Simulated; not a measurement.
### Simulated STM of Fe monolayer on Co(0001), started ferromagnetic

The cell holds 10 atoms: 8 Co and 2 Fe. Its edges and angles: a = 5.020 Å, b = 2.510 Å, c = 25.142 Å, α = 90.0°, β = 90.0°, γ = 60.0°. Vacuum lies along c.

```xyz
10
Lattice="5.0200 0.0000 0.0000 1.2550 2.1737 0.0000 0.0000 0.0000 25.1424" Properties=species:S:1:pos:R:3
Co    0.0000    0.0000    8.5000
Co    2.5100    0.0000    8.5000
Co    2.5100    1.4491   10.5356
Co    5.0200    1.4491   10.5356
Co   -0.0014    0.0021   12.5616
Co    2.5086    0.0021   12.5616
Co    2.5085    1.4509   14.5470
Co    5.0185    1.4509   14.5470
Fe   -0.0010    0.0018   16.6396
Fe    2.5090    0.0018   16.6396
```

| Item | Value |
| --- | --- |
| method | plane-wave DFT, PBE, built-in PAW; Tersoff-Hamann images (and 1 further level or step) |
| program | unnamed code |
| settings of one run | cutoff 420 eV, 18×30×1 k-mesh, Fermi-Dirac occupations, smearing width 0.05 eV, collinear spin, surface Fe monolayer on Co(0001), started ferromagnetic, biases (-0.3, -1, -2, 0.3, 1, 2) V, heights (3.5) Å, PAW set soft 2, starting moments 1.7 1.7 1.7 1.7 1.7 1.7 1.7 1.7 3 3 μB |
| cost | 4 runs, 1.9 h in all on 4 threads of Arm Neoverse V1, shared host (the runs of this entry) |
| notes | The run is spin-polarised, with a total moment of 18.60 μB a cell (absolute 20.15). The program’s warnings: moment headroom below auto, published levels not confirmed and xc potential rough in thin density. The in-plane cell was held at the value typed in, not relaxed. |
| work function | 4.87 eV |
| filled states, sample bias -0.3 V, setpoint the mean density at 3.5 Å | corrugation 0.011 Å, highest over Co |
| filled states, sample bias -1 V, setpoint the mean density at 3.5 Å | corrugation 0.012 Å, highest over Co |
| filled states, sample bias -2 V, setpoint the mean density at 3.5 Å | corrugation 0.0077 Å, too flat to name a site |
| empty states, sample bias +0.3 V, setpoint the mean density at 3.5 Å | corrugation 0.0045 Å, too flat to name a site |
| empty states, sample bias +1 V, setpoint the mean density at 3.5 Å | corrugation 7.4e-4 Å, too flat to name a site |
| empty states, sample bias +2 V, setpoint the mean density at 3.5 Å | corrugation 0.012 Å, highest over Fe |

The images are almost flat: the corrugation stays under 0.02 Å. Between 3 and 5 Å the density falls as exp(−2κz) with κ from 1.07 to 1.23 Å⁻¹, so the current drops by a factor of 8.5 to 12 per ångström.

[Logs are printed without paths, hosts, clocks, repeated set-up lines and the standing remarks that a program may print on its own settings, such as how far it seeks lower states.]

[Hosts, paths, dates, database ids (printed as entryN), source tags and the programs' standing remarks are cut or masked in the printed files.]
